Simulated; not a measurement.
## Functionals and the couplings of TiAl in the B2 ordering

Do a meta-GGA, a Hubbard U or exact exchange strengthen the electron–phonon matrix elements of TiAl in the B2 ordering? The first relaxation steps of the session are not shown, so no cell shown is the starting entry, unless a step says so.

Program: an electronic-structure code. Level of theory: DFT PBEsol, scalar-relativistic, plane waves, PAW, in the first sound run; inputs show where later runs differ. Results are calculated unless marked as measured.

This is a report of a sequence of runs, with most program output left out.

The structure was built from a prototype and need not be the compound's stable phase.

### 1. The cell after earlier relaxation steps

It takes space group Pm-3m (No. 221, cubic). Conventional cell: a = 3.155 Å, b = 3.155 Å, c = 3.155 Å, α = 90.00°, β = 90.00°, γ = 90.00°. Nearest to Al lie 8 Ti at 2.73 Å. Nearest to Ti lie 8 Al at 2.73 Å. Farther neighbours are not listed.

Structure file:

```cif
data_structure
_symmetry_space_group_name_H-M 'Pm-3m'
_symmetry_Int_Tables_number 221
_cell_length_a 3.1553
_cell_length_b 3.1553
_cell_length_c 3.1553
_cell_angle_alpha 90.000
_cell_angle_beta 90.000
_cell_angle_gamma 90.000
_cell_volume 31.41
loop_
_atom_site_label
_atom_site_type_symbol
_atom_site_symmetry_multiplicity
_atom_site_Wyckoff_symbol
_atom_site_fract_x
_atom_site_fract_y
_atom_site_fract_z
_atom_site_occupancy
Al1 Al 1 a 0.00000 0.00000 0.00000 1
Ti1 Ti 1 b 0.50000 0.50000 0.50000 1
```

### 2. Relaxation

Lattice constant and positions set the bands and the force constants, so the cell is relaxed first. Earlier relaxation steps are not shown.

input.yaml reads:

```yaml
crystal:
  lattice:
    - [3.1553184334, 0.0, 0.0]
    - [0.0, 3.1553184334, 0.0]
    - [0.0, 0.0, 3.1553184334]
  atoms:
    - { symbol: Al, position: [0.0, 0.0, 0.0] }
    - { symbol: Ti, position: [0.5, 0.5, 0.5] }
kpoints:
  mp_grid: { grid: [10, 10, 10] }
hamiltonian:
  xc: pbesol
scf:
  occupations: { method: gaussian, width: 0.1 }
output:
  forces: true
  stress: true
  eigenvalues: true
relax:
  adjacent_minimum: "off"
  f_tol: 0.005
  max_steps: 80
  cell: { stress_tol: 0.05 }
```

Run with:

```console
> dft run input.yaml --threads 8 --pin off --max-ram 20480MiB --backend cpu --events-out ev --progress --plain --runs-dir out
```

Elapsed: 1.2 s, on 8 threads of Arm Neoverse V1, shared host; peak memory 0.34 GiB.

Little changed from the start: no atom moved by 0.005 Å and no cell edge by 0.1 %.

Numbers from this step:

```
pressure          : -0.02853 GPa
volume per atom   : 15.72 Å³/atom
metallic on mesh  : yes
gap on the k-mesh : 0 eV
```

The largest force is now zero by symmetry and the largest stress component 0.029 GPa, small enough for phonons.

### 3. Couplings from displaced supercells: Gaussian smearing of 0.3 eV

Displaced supercells give the couplings at their own wavevectors under any functional, without linear response.

input.yaml reads:

```yaml
crystal:
  lattice:
    - [3.1561872517, 0.0, 0.0]
    - [0.0, 3.1561872517, 0.0]
    - [0.0, 0.0, 3.1561872517]
  atoms:
    - { symbol: Al, position: [0.0, 0.0, 0.0] }
    - { symbol: Ti, position: [0.5, 0.5, 0.5] }
kpoints:
  mp_grid: { grid: [8, 8, 8] }
hamiltonian:
  xc: pbesol
scf:
  occupations: { method: gaussian, width: 0.3 }
output:
  eigenvalues: true
phonons:
  method: fd
  supercell: [2, 2, 2]
  temperatures: { t_max: 1000, t_step: 50 }
  qpath:
    path:
      - [[0.0, 0.0, 0.0], [0.0, 0.5, 0.0], [0.5, 0.5, 0.0], [0.0, 0.0, 0.0], [0.5, 0.5, 0.5], [0.0, 0.5, 0.0]]
      - [[0.5, 0.5, 0.5], [0.5, 0.5, 0.0]]
    npoints: 10
  commensurate_couplings: { mesh: [16, 16, 16] }
```

It took 14 s on 8 threads; peak memory 1.5 GiB.

Numbers from this step:

- share of imaginary modes in the plain interpolation between solved wavevectors: 0.0651
- highest frequency, solved or plainly interpolated: 347.6 cm⁻¹

At the supercell's wavevectors; few wavevectors, no converged lambda. Couplings at the supercell's wavevectors:

| channel | q1 | q2 | q3 | star | mode | omega (meV) | lambda, width 0.196 eV | lambda, width 0.393 eV | <D²> (eV/Å)², width 0.196 eV | <D²> (eV/Å)², width 0.393 eV |
| --- | --- | --- | --- | --- | --- | --- | --- | --- | --- | --- |
| 1 | 0 | 0 | 0 | 1 | 4 | 40.03 | 9.66e-4 | 0.006451 | 0.005051 | 0.05096 |
| 1 | 0 | 0 | 0 | 1 | 5 | 40.03 | 9.66e-4 | 0.006451 | 0.005051 | 0.05096 |
| 1 | 0 | 0 | 0 | 1 | 6 | 40.03 | 9.66e-4 | 0.006451 | 0.005051 | 0.05096 |
| 1 | 0 | 0 | 0.5 | 3 | 1 | 25.51 | 0.07356 | 0.07073 | 0.4014 | 0.494 |
| 1 | 0 | 0 | 0.5 | 3 | 2 | 25.51 | 0.07356 | 0.07073 | 0.4014 | 0.494 |
| 1 | 0 | 0 | 0.5 | 3 | 3 | 27.6 | 0.2338 | 0.1575 | 1.493 | 1.287 |
| 1 | 0 | 0 | 0.5 | 3 | 4 | 32.44 | 0.1233 | 0.07201 | 0.6133 | 0.4584 |
| 1 | 0 | 0 | 0.5 | 3 | 5 | 32.9 | 0.01249 | 0.01414 | 0.0639 | 0.09254 |
| 1 | 0 | 0 | 0.5 | 3 | 6 | 32.9 | 0.01249 | 0.01414 | 0.0639 | 0.09254 |
| 1 | 0 | 0.5 | 0.5 | 3 | 1 | -14.78 | - | - | 0.4259 | 0.5335 |
| 1 | 0 | 0.5 | 0.5 | 3 | 2 | -14.78 | - | - | 0.4259 | 0.5335 |
| 1 | 0 | 0.5 | 0.5 | 3 | 3 | 26.95 | 0.02523 | 0.0521 | 0.1457 | 0.347 |
| 1 | 0 | 0.5 | 0.5 | 3 | 4 | 35.28 | 0.001392 | 0.005226 | 0.007767 | 0.03364 |
| 1 | 0 | 0.5 | 0.5 | 3 | 5 | 43.09 | 0.1089 | 0.06474 | 1.088 | 0.7462 |
| 1 | 0 | 0.5 | 0.5 | 3 | 6 | 43.09 | 0.1089 | 0.06474 | 1.088 | 0.7462 |
| 1 | 0.5 | 0.5 | 0.5 | 1 | 1 | 24.63 | 0.1648 | 0.1762 | 1.172 | 1.114 |
| 1 | 0.5 | 0.5 | 0.5 | 1 | 2 | 24.63 | 0.1648 | 0.1762 | 1.172 | 1.114 |
| 1 | 0.5 | 0.5 | 0.5 | 1 | 3 | 24.63 | 0.1648 | 0.1762 | 1.172 | 1.114 |
| 1 | 0.5 | 0.5 | 0.5 | 1 | 4 | 31.14 | 0.05383 | 0.1049 | 0.3449 | 0.5981 |
| 1 | 0.5 | 0.5 | 0.5 | 1 | 5 | 31.14 | 0.05383 | 0.1049 | 0.3449 | 0.5981 |
| 1 | 0.5 | 0.5 | 0.5 | 1 | 6 | 31.14 | 0.05383 | 0.1049 | 0.3449 | 0.5981 |

At the supercell's wavevectors; few wavevectors, no converged lambda. The same on a denser k mesh:

| channel | q1 | q2 | q3 | star | mode | omega (meV) | lambda, width 0.196 eV | lambda, width 0.393 eV | <D²> (eV/Å)², width 0.196 eV | <D²> (eV/Å)², width 0.393 eV |
| --- | --- | --- | --- | --- | --- | --- | --- | --- | --- | --- |
| 1 | 0 | 0 | 0 | 1 | 4 | 40.03 | 0.001426 | 0.006303 | 0.007638 | 0.04984 |
| 1 | 0 | 0 | 0 | 1 | 5 | 40.03 | 0.001426 | 0.006303 | 0.007638 | 0.04984 |
| 1 | 0 | 0 | 0 | 1 | 6 | 40.03 | 0.001426 | 0.006303 | 0.007638 | 0.04984 |
| 1 | 0 | 0 | 0.5 | 3 | 1 | 25.51 | 0.07076 | 0.07063 | 0.3772 | 0.496 |
| 1 | 0 | 0 | 0.5 | 3 | 2 | 25.51 | 0.07076 | 0.07063 | 0.3772 | 0.496 |
| 1 | 0 | 0 | 0.5 | 3 | 3 | 27.6 | 0.2879 | 0.1604 | 1.796 | 1.319 |
| 1 | 0 | 0 | 0.5 | 3 | 4 | 32.44 | 0.1045 | 0.0664 | 0.5079 | 0.425 |
| 1 | 0 | 0 | 0.5 | 3 | 5 | 32.9 | 0.01709 | 0.01548 | 0.08537 | 0.1019 |
| 1 | 0 | 0 | 0.5 | 3 | 6 | 32.9 | 0.01709 | 0.01548 | 0.08537 | 0.1019 |
| 1 | 0 | 0.5 | 0.5 | 3 | 1 | -14.78 | - | - | 0.4489 | 0.558 |
| 1 | 0 | 0.5 | 0.5 | 3 | 2 | -14.78 | - | - | 0.4489 | 0.558 |
| 1 | 0 | 0.5 | 0.5 | 3 | 3 | 26.95 | 0.0592 | 0.06131 | 0.3225 | 0.4034 |
| 1 | 0 | 0.5 | 0.5 | 3 | 4 | 35.28 | 0.002594 | 0.005095 | 0.01366 | 0.0324 |
| 1 | 0 | 0.5 | 0.5 | 3 | 5 | 43.09 | 0.09638 | 0.06067 | 0.9085 | 0.6907 |
| 1 | 0 | 0.5 | 0.5 | 3 | 6 | 43.09 | 0.09638 | 0.06067 | 0.9085 | 0.6907 |
| 1 | 0.5 | 0.5 | 0.5 | 1 | 1 | 24.63 | 0.2738 | 0.1834 | 1.293 | 1.089 |
| 1 | 0.5 | 0.5 | 0.5 | 1 | 2 | 24.63 | 0.2738 | 0.1834 | 1.293 | 1.089 |
| 1 | 0.5 | 0.5 | 0.5 | 1 | 3 | 24.63 | 0.2738 | 0.1834 | 1.293 | 1.089 |
| 1 | 0.5 | 0.5 | 0.5 | 1 | 4 | 31.14 | 0.1544 | 0.1209 | 0.657 | 0.647 |
| 1 | 0.5 | 0.5 | 0.5 | 1 | 5 | 31.14 | 0.1544 | 0.1209 | 0.657 | 0.647 |
| 1 | 0.5 | 0.5 | 0.5 | 1 | 6 | 31.14 | 0.1544 | 0.1209 | 0.657 | 0.647 |

Among the solved wavevectors the lowest mode, translations apart, is -119 cm⁻¹, imaginary.

### 4. Couplings at the supercell's wavevectors: a Hubbard U, Gaussian smearing of 0.3 eV

This step: DFT PBEsol+U, scalar-relativistic, plane waves, PAW.

Changes to input.yaml since step 3:

```diff
@@ -12,2 +12,3 @@
   xc: pbesol
+  hubbard: { sites: [{ species: Ti, l: d, u_eff: 4.0 }] }
 scf:
@@ -25,2 +26,2 @@
     npoints: 10
-  commensurate_couplings: { mesh: [16, 16, 16] }
+  commensurate_couplings: {}
```

Wall time 21 s (8 threads); peak memory 1.7 GiB.

This step gave:

- zero point energy: 0.08877 eV/cell
- share of imaginary modes in the plain interpolation between solved wavevectors: 0
- highest frequency, solved or plainly interpolated: 369.2 cm⁻¹
- Debye temperature (second moment): 474 K

At the supercell's wavevectors; few wavevectors, no converged lambda. Couplings at the supercell's wavevectors:

| channel | q1 | q2 | q3 | star | mode | omega (meV) | lambda, width 0.196 eV | lambda, width 0.393 eV | <D²> (eV/Å)², width 0.196 eV | <D²> (eV/Å)², width 0.393 eV |
| --- | --- | --- | --- | --- | --- | --- | --- | --- | --- | --- |
| 1 | 0 | 0 | 0 | 1 | 4 | 41.32 | 1.29e-5 | 0.001458 | 8.89e-5 | 0.01646 |
| 1 | 0 | 0 | 0 | 1 | 5 | 41.32 | 1.29e-5 | 0.001458 | 8.89e-5 | 0.01646 |
| 1 | 0 | 0 | 0 | 1 | 6 | 41.32 | 1.29e-5 | 0.001458 | 8.89e-5 | 0.01646 |
| 1 | 0 | 0 | 0.5 | 3 | 1 | 27.69 | 0.01821 | 0.02606 | 0.1171 | 0.2602 |
| 1 | 0 | 0 | 0.5 | 3 | 2 | 27.69 | 0.01821 | 0.02606 | 0.1171 | 0.2602 |
| 1 | 0 | 0 | 0.5 | 3 | 3 | 30.32 | 0.3058 | 0.1718 | 2.357 | 2.057 |
| 1 | 0 | 0 | 0.5 | 3 | 4 | 33.24 | 0.01269 | 0.0112 | 0.06627 | 0.09082 |
| 1 | 0 | 0 | 0.5 | 3 | 5 | 33.24 | 0.01269 | 0.0112 | 0.06627 | 0.09082 |
| 1 | 0 | 0 | 0.5 | 3 | 6 | 33.36 | 0.09037 | 0.06669 | 0.4752 | 0.5446 |
| 1 | 0 | 0.5 | 0.5 | 3 | 1 | 3.991 | 2.119 | 2.262 | 0.2634 | 0.3732 |
| 1 | 0 | 0.5 | 0.5 | 3 | 2 | 3.991 | 2.119 | 2.262 | 0.2634 | 0.3732 |
| 1 | 0 | 0.5 | 0.5 | 3 | 3 | 30.12 | 0.08301 | 0.06857 | 0.7803 | 0.8556 |
| 1 | 0 | 0.5 | 0.5 | 3 | 4 | 36.07 | 2.03e-4 | 5.72e-4 | 0.001542 | 0.005768 |
| 1 | 0 | 0.5 | 0.5 | 3 | 5 | 45.78 | 0.1072 | 0.07282 | 1.61 | 1.451 |
| 1 | 0 | 0.5 | 0.5 | 3 | 6 | 45.78 | 0.1072 | 0.07282 | 1.61 | 1.451 |
| 1 | 0.5 | 0.5 | 0.5 | 1 | 1 | 30.08 | 0.145 | 0.1224 | 1.795 | 1.751 |
| 1 | 0.5 | 0.5 | 0.5 | 1 | 2 | 30.08 | 0.145 | 0.1224 | 1.795 | 1.751 |
| 1 | 0.5 | 0.5 | 0.5 | 1 | 3 | 30.08 | 0.145 | 0.1224 | 1.795 | 1.751 |
| 1 | 0.5 | 0.5 | 0.5 | 1 | 4 | 34.18 | 0.06737 | 0.04474 | 0.6069 | 0.4659 |
| 1 | 0.5 | 0.5 | 0.5 | 1 | 5 | 34.18 | 0.06737 | 0.04474 | 0.6069 | 0.4659 |
| 1 | 0.5 | 0.5 | 0.5 | 1 | 6 | 34.18 | 0.06737 | 0.04474 | 0.6069 | 0.4659 |

Among the solved wavevectors the lowest mode, translations apart, is 32.2 cm⁻¹, so these are real on this k mesh.

Between step 3 and this run (PBEsol+U (U 4 eV) and U eff Ti: 4.0 eV) the value for the highest frequency, solved or plainly interpolated moves from 348 cm⁻¹ to 369 cm⁻¹ (+6 %).

### 5. Couplings from displaced supercells: r2SCAN at the same cell, Gaussian smearing of 0.3 eV

This step: DFT r2SCAN, scalar-relativistic, plane waves, PAW.

Changes to input.yaml since step 4:

```diff
@@ -11,4 +11,3 @@
 hamiltonian:
-  xc: pbesol
-  hubbard: { sites: [{ species: Ti, l: d, u_eff: 4.0 }] }
+  xc: r2scan
 scf:
```

Run time: 24 s. Hardware: 8 threads; peak memory 2.5 GiB; 3.1 min of CPU time.

Numbers from this step:

| Quantity | Value |
| --- | --- |
| share of imaginary modes in the plain interpolation between solved wavevectors | 0.046 |
| highest frequency, solved or plainly interpolated | 359.8 cm⁻¹ |

At the supercell's wavevectors; few wavevectors, no converged lambda. Couplings at the supercell's wavevectors:

| channel | q1 | q2 | q3 | star | mode | omega (meV) | lambda, width 0.196 eV | lambda, width 0.393 eV | <D²> (eV/Å)², width 0.196 eV | <D²> (eV/Å)², width 0.393 eV |
| --- | --- | --- | --- | --- | --- | --- | --- | --- | --- | --- |
| 1 | 0 | 0 | 0 | 1 | 4 | 41.76 | 5.09e-4 | 0.005256 | 0.003074 | 0.05067 |
| 1 | 0 | 0 | 0 | 1 | 5 | 41.76 | 5.09e-4 | 0.005256 | 0.003074 | 0.05067 |
| 1 | 0 | 0 | 0 | 1 | 6 | 41.76 | 5.09e-4 | 0.005256 | 0.003074 | 0.05067 |
| 1 | 0 | 0 | 0.5 | 3 | 1 | 26.85 | 0.05888 | 0.06199 | 0.3753 | 0.5326 |
| 1 | 0 | 0 | 0.5 | 3 | 2 | 26.85 | 0.05888 | 0.06199 | 0.3753 | 0.5326 |
| 1 | 0 | 0 | 0.5 | 3 | 3 | 29.44 | 0.2646 | 0.1626 | 2.027 | 1.68 |
| 1 | 0 | 0 | 0.5 | 3 | 4 | 33.37 | 0.1334 | 0.08415 | 0.7403 | 0.6296 |
| 1 | 0 | 0 | 0.5 | 3 | 5 | 34.39 | 0.01216 | 0.01175 | 0.07165 | 0.09335 |
| 1 | 0 | 0 | 0.5 | 3 | 6 | 34.39 | 0.01216 | 0.01175 | 0.07165 | 0.09335 |
| 1 | 0 | 0.5 | 0.5 | 3 | 1 | -13.28 | - | - | 0.425 | 0.5859 |
| 1 | 0 | 0.5 | 0.5 | 3 | 2 | -13.28 | - | - | 0.425 | 0.5859 |
| 1 | 0 | 0.5 | 0.5 | 3 | 3 | 28.28 | 0.04648 | 0.0527 | 0.3178 | 0.4517 |
| 1 | 0 | 0.5 | 0.5 | 3 | 4 | 36.99 | 4.49e-4 | 0.002922 | 0.002958 | 0.02415 |
| 1 | 0 | 0.5 | 0.5 | 3 | 5 | 44.61 | 0.1227 | 0.07852 | 1.427 | 1.144 |
| 1 | 0 | 0.5 | 0.5 | 3 | 6 | 44.61 | 0.1227 | 0.07852 | 1.427 | 1.144 |
| 1 | 0.5 | 0.5 | 0.5 | 1 | 1 | 26.84 | 0.1686 | 0.168 | 1.629 | 1.531 |
| 1 | 0.5 | 0.5 | 0.5 | 1 | 2 | 26.84 | 0.1686 | 0.168 | 1.629 | 1.531 |
| 1 | 0.5 | 0.5 | 0.5 | 1 | 3 | 26.84 | 0.1686 | 0.168 | 1.629 | 1.531 |
| 1 | 0.5 | 0.5 | 0.5 | 1 | 4 | 32.51 | 0.0564 | 0.08704 | 0.4508 | 0.6562 |
| 1 | 0.5 | 0.5 | 0.5 | 1 | 5 | 32.51 | 0.0564 | 0.08704 | 0.4508 | 0.6562 |
| 1 | 0.5 | 0.5 | 0.5 | 1 | 6 | 32.51 | 0.0564 | 0.08704 | 0.4508 | 0.6562 |

Among the solved wavevectors the lowest mode, translations apart, is -107 cm⁻¹, imaginary.

Between step 3 and this run (r2SCAN and cutoff 500 eV) the value for the highest frequency, solved or plainly interpolated moves from 348 cm⁻¹ to 360 cm⁻¹ (+4 %).

### 6. Couplings at the supercell's wavevectors: HSE06 at the same cell, Gaussian smearing of 0.4 eV

This step: DFT HSE06, scalar-relativistic, plane waves, PAW.

Changes to input.yaml since step 5:

```diff
@@ -9,7 +9,7 @@
 kpoints:
-  mp_grid: { grid: [8, 8, 8] }
+  mp_grid: { grid: [6, 6, 6] }
 hamiltonian:
-  xc: r2scan
+  xc: hse06
 scf:
-  occupations: { method: gaussian, width: 0.3 }
+  occupations: { method: gaussian, width: 0.4 }
 output:
```

Run time: 2.8 min. Hardware: 8 threads; peak memory 3.8 GiB.

Numbers from this step:

```
share of imaginary modes in the plain interpolation between solved wavevectors : 0.0289
highest frequency, solved or plainly interpolated                              : 356.9 cm⁻¹
```

At the supercell's wavevectors; few wavevectors, no converged lambda. Couplings at the supercell's wavevectors:

| channel | q1 | q2 | q3 | star | mode | omega (meV) | lambda, width 0.262 eV | lambda, width 0.524 eV | <D²> (eV/Å)², width 0.262 eV | <D²> (eV/Å)², width 0.524 eV | hybrid_lambda_w1 | parent_lambda_w1 | hybrid_lambda_w2 | parent_lambda_w2 |
| --- | --- | --- | --- | --- | --- | --- | --- | --- | --- | --- | --- | --- | --- | --- |
| 1 | 0 | 0 | 0 | 1 | 4 | 40.77 | 1.50e-4 | 0.007752 | 0.001368 | 0.1067 | 0.005934 | 0.002651 | 0.01833 | 0.008396 |
| 1 | 0 | 0 | 0 | 1 | 5 | 40.77 | 1.50e-4 | 0.007752 | 0.001368 | 0.1067 | 0.005934 | 0.002651 | 0.01833 | 0.008396 |
| 1 | 0 | 0 | 0 | 1 | 6 | 40.77 | 1.50e-4 | 0.007752 | 0.001368 | 0.1067 | 0.005934 | 0.002651 | 0.01833 | 0.008396 |
| 1 | 0 | 0 | 0.5 | 3 | 1 | 27.18 | 0.02134 | 0.06369 | 0.226 | 0.8191 | 0.0897 | 0.05331 | 0.1151 | 0.06263 |
| 1 | 0 | 0 | 0.5 | 3 | 2 | 27.18 | 0.02134 | 0.06369 | 0.226 | 0.8191 | 0.0897 | 0.05331 | 0.1151 | 0.06263 |
| 1 | 0 | 0 | 0.5 | 3 | 3 | 29.51 | 0.1668 | 0.1391 | 2.081 | 2.109 | 0.2569 | 0.1078 | 0.1887 | 0.1036 |
| 1 | 0 | 0 | 0.5 | 3 | 4 | 33.64 | 0.02618 | 0.02456 | 0.2393 | 0.2727 | 0.03638 | 0.02401 | 0.03766 | 0.01904 |
| 1 | 0 | 0 | 0.5 | 3 | 5 | 33.64 | 0.02618 | 0.02456 | 0.2393 | 0.2727 | 0.03638 | 0.02401 | 0.03766 | 0.01904 |
| 1 | 0 | 0 | 0.5 | 3 | 6 | 34.09 | 0.044 | 0.05752 | 0.4131 | 0.6558 | 0.08231 | 0.04872 | 0.09696 | 0.04695 |
| 1 | 0 | 0.5 | 0.5 | 3 | 1 | -12.12 | - | - | 1.367 | 1.645 | - | - | - | - |
| 1 | 0 | 0.5 | 0.5 | 3 | 2 | -12.12 | - | - | 1.367 | 1.645 | - | - | - | - |
| 1 | 0 | 0.5 | 0.5 | 3 | 3 | 28.04 | 0.001031 | 0.06094 | 0.01081 | 0.7673 | 0.1205 | 0.05077 | 0.1247 | 0.06001 |
| 1 | 0 | 0.5 | 0.5 | 3 | 4 | 36.5 | 1.96e-5 | 0.003373 | 1.96e-4 | 0.04056 | 0.001737 | 0.001272 | 0.009651 | 0.006011 |
| 1 | 0 | 0.5 | 0.5 | 3 | 5 | 44.25 | 0.1373 | 0.08629 | 2.422 | 1.828 | 0.1693 | 0.07206 | 0.09572 | 0.04519 |
| 1 | 0 | 0.5 | 0.5 | 3 | 6 | 44.25 | 0.1373 | 0.08629 | 2.422 | 1.828 | 0.1693 | 0.07206 | 0.09572 | 0.04519 |
| 1 | 0.5 | 0.5 | 0.5 | 1 | 1 | 26.42 | 0.4754 | 0.2503 | 3.626 | 2.737 | 0.5523 | 0.2583 | 0.2793 | 0.1358 |
| 1 | 0.5 | 0.5 | 0.5 | 1 | 2 | 26.42 | 0.4754 | 0.2503 | 3.626 | 2.737 | 0.5523 | 0.2583 | 0.2793 | 0.1358 |
| 1 | 0.5 | 0.5 | 0.5 | 1 | 3 | 26.42 | 0.4754 | 0.2503 | 3.626 | 2.737 | 0.5523 | 0.2583 | 0.2793 | 0.1358 |
| 1 | 0.5 | 0.5 | 0.5 | 1 | 4 | 33.91 | 0.1434 | 0.1112 | 1.015 | 1.129 | 0.2029 | 0.116 | 0.1898 | 0.09999 |
| 1 | 0.5 | 0.5 | 0.5 | 1 | 5 | 33.91 | 0.1434 | 0.1112 | 1.015 | 1.129 | 0.2029 | 0.116 | 0.1898 | 0.09999 |
| 1 | 0.5 | 0.5 | 0.5 | 1 | 6 | 33.91 | 0.1434 | 0.1112 | 1.015 | 1.129 | 0.2029 | 0.116 | 0.1898 | 0.09999 |

Among the solved wavevectors the lowest mode, translations apart, is -97.8 cm⁻¹, imaginary.

### 7. Results

```yaml
phonon_run_of_the_rows_without_a_label_of_their_own: PBEsol, supercell 2×2×2, k 8×8×8, scattering 16×16×16
softest_mode_on_the_q_mesh: -119 cm⁻¹ at q = (0, 0.5, 0.5)
highest_frequency_solved_or_plainly_interpolated: 348 cm⁻¹
mean_coupling_lambda_at_the_supercell_s_wavevectors_pbesol_u_k_8x8x8_width_0p393_ev: 2.24
```

In words: Couplings at a small supercell's wavevectors rest on few pairs of levels; they show trends and are no converged coupling constant. The phonon runs are not spin-polarised. The structure was built by hand as an ordered model, and its stability against other phases was not tested.

[Logs are printed without paths, hosts, clocks, repeated set-up lines and the standing remarks that a program may print on its own settings, such as how far it seeks lower states.]

[Hosts, paths, dates, database ids (printed as entryN), source tags and the programs' standing remarks are cut or masked in the printed files.]
